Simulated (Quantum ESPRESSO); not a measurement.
# Calculated records

### Ballistic transmission: Pb chain with one O atom in line

The cell holds 11 atoms: 10 Pb and 1 O. Its edges and angles: a = 7.500 Å, b = 7.500 Å, c = 30.020 Å, α = 90.0°, β = 90.0°, γ = 90.0°. Regions: left lead, 5 atoms (5 Pb); channel, 1 atom (1 O); right lead, 5 atoms (5 Pb). Vacuum lies along a and b. The structure is stacked along c, and the current runs across the ab planes.

- method: plane-wave DFT, PBE, GBRV ultrasoft pseudopotentials (and 1 further level or step)
- program: Quantum ESPRESSO 7.5
- settings of one run: cutoff 34 Ry, smearing, Marzari-Vanderbilt smearing, smearing width 0.01 Ry, SCF threshold 1.00e-7 Ry, gbrv-pbe-1.5 potentials, 1×1×3 k-mesh, mpi ranks 2, pools 1, omp threads 1
- cost: 3 runs, 1.7 h in all on 2 MPI ranks of Arm Neoverse V2, shared host (the runs of this entry)
- notes: The geometry is as built, not relaxed, and the leads are short. Spin-orbit coupling is left out; depending on the atoms that carry the levels of interest, it can split and shift them by tenths of an eV to an eV or more.
- conductance from T at the Fermi level, a cell (G₀ = 2e²/h): 1.33 G₀
- lead channels per spin: 3.00

The junction conducts 1.33 G₀ a cell at the Fermi level (PBE, GBRV ultrasoft). At the Fermi level the junction passes 44 % of what the leads offer.

[Hosts, paths, dates, database ids (printed as entryN), source tags and the programs' standing remarks are cut or masked in the printed files.]

[Maps of the electrostatic potential energy from the unnamed code leave out the sawtooth potential of an applied field or a dipole correction, so their vacuum need not be flat; planar profiles and work functions include it.]
